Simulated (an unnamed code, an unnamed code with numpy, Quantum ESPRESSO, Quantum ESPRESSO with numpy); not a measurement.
# NaLaTe2 (invented, started as CuAu-ordered zincblende): band edges in two programs

Wanted: the same band-edge quantities of NaLaTe2 (invented, started as CuAu-ordered zincblende) from two programs at one cell.

Calculated with Quantum ESPRESSO 7.5 and the unnamed code; DFT PBEsol, scalar-relativistic, plane waves, GBRV ultrasoft pseudopotentials, in the first sound run; inputs show where later runs differ.

Report form: the programs' logs are mostly left out.

## Step 1: The starting structure

The structure is tetragonal, space group P-4m2 (No. 115). Conventional cell: a = 4.991 Å, b = 4.991 Å, c = 7.228 Å, α = 90.00°, β = 90.00°, γ = 90.00°. Nearest to Na lie 4 Te at 3.10 Å. Nearest to La lie 4 Te at 3.07 Å. Nearest to Te lie 2 La at 3.07 Å and 2 Na at 3.10 Å. Farther neighbours and most contacts between anions are not listed.

Coordinates:

```cif
data_structure
_symmetry_space_group_name_H-M 'P 1'
_symmetry_Int_Tables_number 1
_cell_length_a 4.9909
_cell_length_b 4.9909
_cell_length_c 7.2285
_cell_angle_alpha 90.000
_cell_angle_beta 90.000
_cell_angle_gamma 90.000
_cell_volume 180.06
loop_
_atom_site_label
_atom_site_type_symbol
_atom_site_fract_x
_atom_site_fract_y
_atom_site_fract_z
_atom_site_occupancy
Na1 Na 0.00000 0.00000 0.00000 1
La2 La 0.50000 0.50000 0.50000 1
Te3 Te 0.00000 0.50000 0.25377 1
Te4 Te 0.50000 0.00000 0.74623 1
```

## Step 2: Ground state, Quantum ESPRESSO

The self-consistent density of the unstrained cell, on which its band runs build.

File scf.in:

```
 &control
    calculation='scf',
    prefix='x',
    outdir='./tmp',
    pseudo_dir='./pseudo',
    tprnfor=.true.,
    tstress=.true.,
 /
 &system
    ibrav=0,
    nat=4,
    ntyp=3,
    ecutwfc=45.0,
    ecutrho=270.0,
    occupations='fixed',
    nbnd=18,
 /
 &electrons
    conv_thr=1.0d-12,
    mixing_beta=0.7,
    electron_maxstep=100,
 /
ATOMIC_SPECIES
 Na     22.9898  Na.upf
 La    138.9055  La.upf
 Te    127.6000  Te.upf
CELL_PARAMETERS angstrom
     4.990929719    0.000000000    0.000000000
     0.000000000    4.990929719    0.000000000
     0.000000000    0.000000000    7.228454921
ATOMIC_POSITIONS crystal
 Na     0.000000000   0.000000000   0.000000000
 La     0.500000000   0.500000000   0.500000000
 Te     0.000000000   0.500000000   0.253769319
 Te     0.500000000   0.000000000   0.746230681
K_POINTS automatic
 6 6 4 0 0 0
```

Started as:

```
OMP_NUM_THREADS=1 mpirun -n 4 pw.x -nk 4 -in scf.in > scf.out
```

Numbers from this step:

* free energy: -3408.6046 eV
* energy per atom: -852.1511 eV
* volume per atom: 45.01 Å³
* pressure: -6.67e-4 GPa
* gap on the ground-state mesh: 2.178 eV

At this level the gap is 2.18 eV on the k-mesh of the self-consistent run, which can miss the band edges.

## Step 3: Bands over the whole zone, Quantum ESPRESSO

A mesh of 12×12×8 points at fixed density shows where the extrema lie and feeds the interpolation.

nscf.in, as its differences from scf.in of step 2:

```diff
@@ -1,3 +1,4 @@
  &control
-    calculation='scf',
+  verbosity = 'high'
+    calculation='nscf',
     prefix='x',
@@ -5,6 +6,5 @@
     pseudo_dir='./pseudo',
-    tprnfor=.true.,
-    tstress=.true.,
  /
  &system
+  nbnd = 26
     ibrav=0,
@@ -15,5 +15,6 @@
     occupations='fixed',
-    nbnd=18,
  /
  &electrons
+  diago_full_acc = .true.
+  diago_thr_init = 1.0d-9
     conv_thr=1.0d-12,
@@ -36,2 +37,2 @@
 K_POINTS automatic
- 6 6 4 0 0 0
+ 12 12 8 0 0 0
```

Started as:

```
OMP_NUM_THREADS=1 mpirun -n 4 pw.x -nk 4 -in nscf.in > nscf.out
```

This step gave:

- gap on the band mesh: 2.178 eV

## Step 4: Effective masses, Quantum ESPRESSO

Central differences along 13 directions give the curvature at each extremum. Two step lengths are used, which the caption names.

bands.in, as its differences from nscf.in of step 3:

```diff
@@ -2,3 +2,3 @@
   verbosity = 'high'
-    calculation='nscf',
+    calculation='bands',
     prefix='x',
@@ -36,3 +36,12 @@
  Te     0.500000000   0.000000000   0.746230681
-K_POINTS automatic
- 12 12 8 0 0 0
+K_POINTS crystal
+ 212
+   0.000000000  0.000000000  0.000000000 1
+   0.006354649  0.000000000  0.000000000 1
+   0.000000000  0.006354649  0.000000000 1
+   0.000000000  0.000000000  0.009203555 1
+   0.004493415  0.004493415  0.000000000 1
+   0.004493415 -0.004493415  0.000000000 1
+   0.004493415  0.000000000  0.006507896 1
+   0.004493415  0.000000000 -0.006507896 1
+      [... 204 more points cut here ...]
```

Started as:

```
OMP_NUM_THREADS=1 mpirun -n 4 pw.x -nk 4 -in bands.in > bands.out
```

This step gave:

* gap: 2.178 eV
* least direct gap at the extrema: 2.332 eV

Principal masses from central differences at 0.008 and 0.03 1/Å; none where several bands meet, where no mass tensor could be fitted or where the gap at the point is too small for a parabola; 0.04 and 0.08 1/Å away from Γ, extrapolated to zero step, since the plane-wave count jumps with k. Band extrema:

```
      band     point      k1      k2    k3  valleys in the zone  degeneracy  E - E_VBM (eV)  direct gap there (eV)  m1 (m_e)  m2 (m_e)  m3 (m_e)  DOS mass of one valley (m_e)  conductivity mass (m_e)  non-parabolicity (1/eV)
conduction         Γ       0       0     0                    1           1           2.178                  2.332     0.531     0.531     0.724                         0.589                    0.583                        -
conduction  Γ-M 0.75  0.3773  0.3773     0                    4           1           2.283                   2.63     0.873      1.17      1.77                          1.22                     1.17                        -
   valence         Z       0       0  -0.5                    1           2               0                   2.53         -         -         -                             -                        -                        -
   valence  Γ-M 0.67  0.3332  0.3332     0                    4           1         -0.3395                  2.642      2.03      3.31      4.43                           3.1                     2.94                        -
```

Cartesian directions of the cell. Directional masses, by row:

```
      band     point  branch from the edge  offset from the edge (eV)  m along 100 (m_e)  m along 010 (m_e)  m along 001 (m_e)  m along 110 (m_e)  m along 101 (m_e)  m along 011 (m_e)  m along 111 (m_e)
conduction         Γ                     1                          0              0.531              0.531              0.722              0.531              0.614              0.614              0.582
conduction  Γ-M 0.75                     1                          0                  1                  1               1.78               1.17               1.28               1.28               1.32
   valence         Z                     1                          0               2.33               2.33               2.06               1.33               2.19               2.19               1.51
   valence         Z                     2                          0              0.548              0.548               2.06              0.664              0.865              0.865              0.858
   valence  Γ-M 0.67                     1                          0               3.79               3.79               2.03               3.31               2.64               2.64               2.73
```

The refined gap is 2.178 eV, within a few meV of the value on the ground-state mesh. Spin–orbit coupling is left out, and with these heavy atoms it can move the edges and change the masses.

## Step 5: Transport from the interpolated bands, Quantum ESPRESSO

Boltzmann transport with one relaxation time: doping only moves the chemical potential, and τ drops out of the Seebeck and Hall coefficients.

This step: DFT PBEsol, scalar-relativistic, plane waves, GBRV ultrasoft pseudopotentials (Quantum ESPRESSO with numpy post-processing).

This step gave:

```yaml
hole_density_of_states_mass_at_300_k: 2.47 m_e, all valleys
electron_density_of_states_mass_at_300_k: 0.741 m_e, all valleys; rough where light
gap_used: 2.178 eV
```

Mean of the diagonal. The Seebeck coefficient by n-type doping:

```
n-type doping (cm^-3)  300 K (μV/K)  600 K (μV/K)  900 K (μV/K)
               1.0e17          -678          -874          -952
               1.0e18          -481          -676          -753
               3.0e18          -389          -582          -659
               1.0e19          -294          -480          -555
               3.0e19          -222          -389          -461
               1.0e20          -172          -295          -360
               3.0e20          -137          -219          -270
               1.0e21         -87.1          -140             -
```

Mean of the diagonal. Table of Seebeck coefficient by p-type doping:

```
p-type doping (cm^-3)  300 K (μV/K)  600 K (μV/K)  900 K (μV/K)
               1.0e17           804           896           948
               1.0e18           606           698           750
               3.0e18           511           603           655
               1.0e19           408           500           552
               3.0e19           315           406           457
               1.0e20           217           304           354
               3.0e20           138           214           262
               1.0e21          70.3           124           166
```

Settings: bands on 12×12×8 points, 922 star functions (5 a point), sums on 72×72×50; no shift of the gap.

## Step 6: Deformation potentials, Quantum ESPRESSO

Levels of different cells share no zero. Differences between bands need none; single edges are taken against the potential at the nuclei and a deep semicore band.

This step gave:

```yaml
modulus_for_uniform_scaling_voigt: 18.7 GPa
conduction_volume_potential: 2.39 eV, from the deepest semicore band
valence_volume_potential: 2.479 eV, from the deepest semicore band
bulk_modulus: 18.3 GPa
volume_deformation_potential_of_the_gap: -0.09 eV, dE_gap/dlnV
pressure_coefficient_of_the_gap: 42.9 meV/GPa
```

Central differences at +-0.01; hydro per unit volume strain; mean over a degenerate set; potential at the nuclei: smooth potential under a Gaussian of 0.2 Å, mean over atoms; neither reference gives absolute potentials. Deformation, by row:

```
strain        band     point  kx (Å⁻¹)  ky (Å⁻¹)  kz (Å⁻¹)  dE/d(strain), from the electrostatic potential at the nuclei (eV)  the same from the deepest semicore band (eV)  lowest branch less the mean (eV)  highest branch less the mean (eV)
 hydro  conduction         Γ         0         0         0                                                              0.979                                          2.39                                 -                                  -
 hydro  conduction  Γ-M 0.75    -0.475    -0.475         0                                                              1.345                                         2.756                                 -                                  -
 hydro     valence         Z         0         0    -0.435                                                              1.068                                         2.479                                 0                                  0
    zz  conduction         Γ         0         0         0                                                              0.387                                         2.352                                 -                                  -
    zz  conduction  Γ-M 0.75    -0.475    -0.475         0                                                              2.086                                         4.051                                 -                                  -
    zz     valence         Z         0         0    -0.435                                                              2.045                                         4.011                                 0                                  0
```

One per cent more volume, by uniform scaling, moves the gap of 2.18 eV by -1 meV.

## Step 7: Bands over the whole zone, the unnamed code

This step: DFT PBEsol, scalar-relativistic, plane waves, PAW; PAW set soft_1 (unnamed code).

File input.yaml:

```yaml
crystal:
  lattice:
    - [4.990929719, 0.0, 0.0]
    - [0.0, 4.990929719, 0.0]
    - [0.0, 0.0, 7.228454921]
  atoms:
    - { symbol: Na, position: [0.0, 0.0, 0.0] }
    - { symbol: La, position: [0.5, 0.5, 0.5] }
    - { symbol: Te, position: [0.0, 0.5, 0.2543341028] }
    - { symbol: Te, position: [0.5, 0.0, 0.7456658972] }
kpoints:
  mp_grid: { grid: [6, 6, 4] }
  band_path:
    path:
      - [[0.0, 0.0, 0.0], [0.0, 0.5, 0.0], [0.5, 0.5, 0.0], [0.0, 0.0, 0.0], [0.0, 0.0, 0.5], [0.0, 0.5, 0.5], [0.5, 0.5, 0.5], [0.0, 0.0, 0.5]]
      - [[0.0, 0.5, 0.0], [0.0, 0.5, 0.5]]
      - [[0.5, 0.5, 0.0], [0.5, 0.5, 0.5]]
    npoints: 8
hamiltonian:
  xc: pbesol
  pseudopotentials: { kind: paw, paw: { folder: soft_1 }, xc_functional: pbe }
scf:
  occupations: { method: gaussian, width: 0.01 }
  n_extra_bands: 10
output:
  eigenvalues: true
  boltztrap: { nscf_kmesh: [12, 12, 8] }
checkpoint:
  read: start.run
  write: ck
  compress: false
  write_wavefunctions: false
  write_every: 100000
```

Started as:

```
dft run input.yaml --threads 4 --pin off --max-ram 9216MiB --backend cpu --events-out ev --progress --plain --runs-dir out
```

Elapsed: 22 s, on 4 threads; peak memory 0.82 GiB.

Numbers from this step:

```yaml
free_energy: -21444.7052 eV
energy_per_atom: -5361.1763 eV
volume_per_atom: 45.01 Å³/atom
gap_on_the_ground_state_mesh: 2.113 eV
direct_gap_on_the_ground_state_mesh: 2.267 eV
```

The electronic bands at the labelled points (eV, zero at the Fermi level of the run; v1 is the highest filled band, c1 the lowest empty one):

```
    point     v4     v3     v2     v1    c1    c2    c3    c4
        Γ  -2.01  -1.90  -1.21  -1.21  1.06  1.46  1.54  1.59
  halfway  -1.95  -1.90  -1.68  -1.28  1.31  1.49  1.53  1.55
        X  -2.10  -1.89  -1.54  -1.36  1.39  1.48  1.52  1.52
  halfway  -1.90  -1.65  -1.58  -1.41  1.37  1.38  1.54  1.54
        M  -1.55  -1.50  -1.50  -1.47  1.29  1.29  1.52  1.56
  halfway  -2.08  -1.84  -1.66  -1.40  1.33  1.48  1.54  1.55
        Γ  -2.01  -1.90  -1.21  -1.21  1.06  1.46  1.54  1.59
  halfway  -2.06  -2.05  -1.13  -1.13  1.21  1.47  1.54  1.59
        Z  -2.11  -2.11  -1.06  -1.06  1.33  1.49  1.54  1.58
  halfway  -2.02  -1.86  -1.48  -1.19  1.42  1.51  1.52  1.53
        R  -1.91  -1.90  -1.43  -1.34  1.45  1.48  1.51  1.52
  halfway  -1.94  -1.86  -1.72  -1.42  1.46  1.49  1.49  1.52
        A  -2.08  -1.84  -1.49  -1.49  1.42  1.42  1.50  1.51
  halfway  -2.02  -1.88  -1.67  -1.43  1.46  1.51  1.52  1.53
        Z  -2.11  -2.11  -1.06  -1.06  1.33  1.49  1.54  1.58
jump to X  -2.10  -1.89  -1.54  -1.36  1.39  1.48  1.52  1.52
  halfway  -1.98  -1.90  -1.48  -1.35  1.43  1.47  1.51  1.52
        R  -1.91  -1.90  -1.43  -1.34  1.45  1.48  1.51  1.52
jump to M  -1.55  -1.50  -1.50  -1.47  1.29  1.29  1.52  1.56
  halfway  -1.78  -1.62  -1.49  -1.49  1.34  1.34  1.51  1.56
        A  -2.08  -1.84  -1.49  -1.49  1.42  1.42  1.50  1.51
```

The path shows an indirect gap of 2.11 eV (valence top at Z, conduction bottom at Γ). The least direct gap is 2.27 eV.

## Step 8: Effective masses, the unnamed code

input.yaml, the sections that differ from step 7:

```yaml
kpoints:
  mp_grid: { grid: [6, 6, 4] }
output:
  eigenvalues: true
  eigenstates:
    kpoints:
      - [0.0, 0.0, 0.0]
      - [0.006354649, 0.0, 0.0]
      - [0.0, 0.006354649, 0.0]
      - [0.0, 0.0, 0.009203555]
      - [0.004493415, 0.004493415, 0.0]
      - [0.004493415, -0.004493415, 0.0]
      - [0.004493415, 0.0, 0.006507896]
      - [0.004493415, 0.0, -0.006507896]
      [... 204 more points cut here ...]
# crystal, hamiltonian, scf, checkpoint: as in step 7
```

Elapsed: 27 s, on 4 threads; peak memory 0.98 GiB.

Numbers from this step:

- gap: 2.113 eV
- least direct gap at the extrema: 2.267 eV

Principal masses from central differences at 0.008 and 0.03 1/Å; none where several bands meet, where no mass tensor could be fitted or where the gap at the point is too small for a parabola. Band extrema:

```
      band     point      k1      k2    k3  valleys in the zone  degeneracy  E - E_VBM (eV)  direct gap there (eV)  m1 (m_e)  m2 (m_e)  m3 (m_e)  DOS mass of one valley (m_e)  conductivity mass (m_e)  non-parabolicity (1/eV)
conduction         Γ       0       0     0                    1           1           2.113                  2.267     0.627     0.627     0.877                         0.701                    0.693                        -
conduction  Γ-M 0.76   0.381   0.381     0                    4           1           2.303                  2.642     0.956      1.55      1.95                          1.42                     1.36                        -
   valence         Z       0       0  -0.5                    1           2               0                  2.385         -         -         -                             -                        -                        -
   valence  Γ-M 0.68  0.3395  0.3395     0                    4           1         -0.3315                  2.648         2      3.03      3.46                          2.76                     2.68                        -
```

Cartesian directions of the cell. Directional masses, by row:

```
      band     point  branch from the edge  offset from the edge (eV)  m along 100 (m_e)  m along 010 (m_e)  m along 001 (m_e)  m along 110 (m_e)  m along 101 (m_e)  m along 011 (m_e)  m along 111 (m_e)
conduction         Γ                     1                          0              0.628              0.628              0.878              0.626              0.731              0.731              0.692
conduction  Γ-M 0.76                     1                          0               1.19               1.19               1.95               1.54               1.47               1.47               1.66
conduction  Γ-M 0.76                     2                     0.1096               7.17               7.17               5.82               4.92               6.39               6.39               5.19
   valence         Z                     1                          0               2.31               2.31               2.08               1.34               2.19               2.19               1.52
   valence         Z                     2                          0               0.55               0.55               2.08              0.666              0.871              0.871              0.859
   valence  Γ-M 0.68                     1                          0               3.21               3.21                  2               3.04               2.47               2.47               2.59
```

The refined gap is 2.113 eV, within a few meV of the value on the ground-state mesh. Spin–orbit coupling is left out, and with these heavy atoms it can move the edges and change the masses.

## Step 9: Transport from the interpolated bands, the unnamed code

This step: DFT PBEsol, scalar-relativistic, plane waves, PAW; PAW set soft_1 (unnamed code with numpy post-processing).

Numbers from this step:

```
electron density-of-states mass at 300 K : 0.787 m_e, all valleys; rough where light
gap used                                 : 2.113 eV
```

Mean of the diagonal. Table of Seebeck coefficient by n-type doping:

```
n-type doping (cm^-3)  300 K (μV/K)  600 K (μV/K)  900 K (μV/K)
               1.0e17          -657          -812          -932
               1.0e18          -459          -614          -734
               3.0e18          -366          -520          -639
               1.0e19          -266          -418          -536
               3.0e19          -183          -328          -442
               1.0e20          -112          -238          -342
               3.0e20         -82.9          -173          -257
               1.0e21         -74.3          -120             -
```

Mean of the diagonal. Table of Seebeck coefficient by p-type doping:

```
p-type doping (cm^-3)  300 K (μV/K)  600 K (μV/K)  900 K (μV/K)
               1.0e17           804           896           949
               1.0e18           606           698           750
               3.0e18           511           603           656
               1.0e19           408           500           552
               3.0e19           315           405           458
               1.0e20           217           304           355
               3.0e20           138           214           263
               1.0e21            70           124           167
```

Settings: bands on 12×12×8 points, 922 star functions (5 a point), sums on 72×72×50; no shift of the gap.

The thermal density-of-states mass of electrons, 0.79 mₑ, differs from 0.70 mₑ from the curvature and the valley count: higher valleys or non-parabolic bands add states within kT.

[end of part 1 of 2]

[Launcher and loader lines and one remark on files are left out of these logs.]

[Logs are printed without paths, hosts, clocks, repeated set-up lines and the standing remarks that a program may print on its own settings, such as how far it seeks lower states.]

[Hosts, paths, dates, database ids (printed as entryN), source tags and the programs' standing remarks are cut or masked in the printed files.]
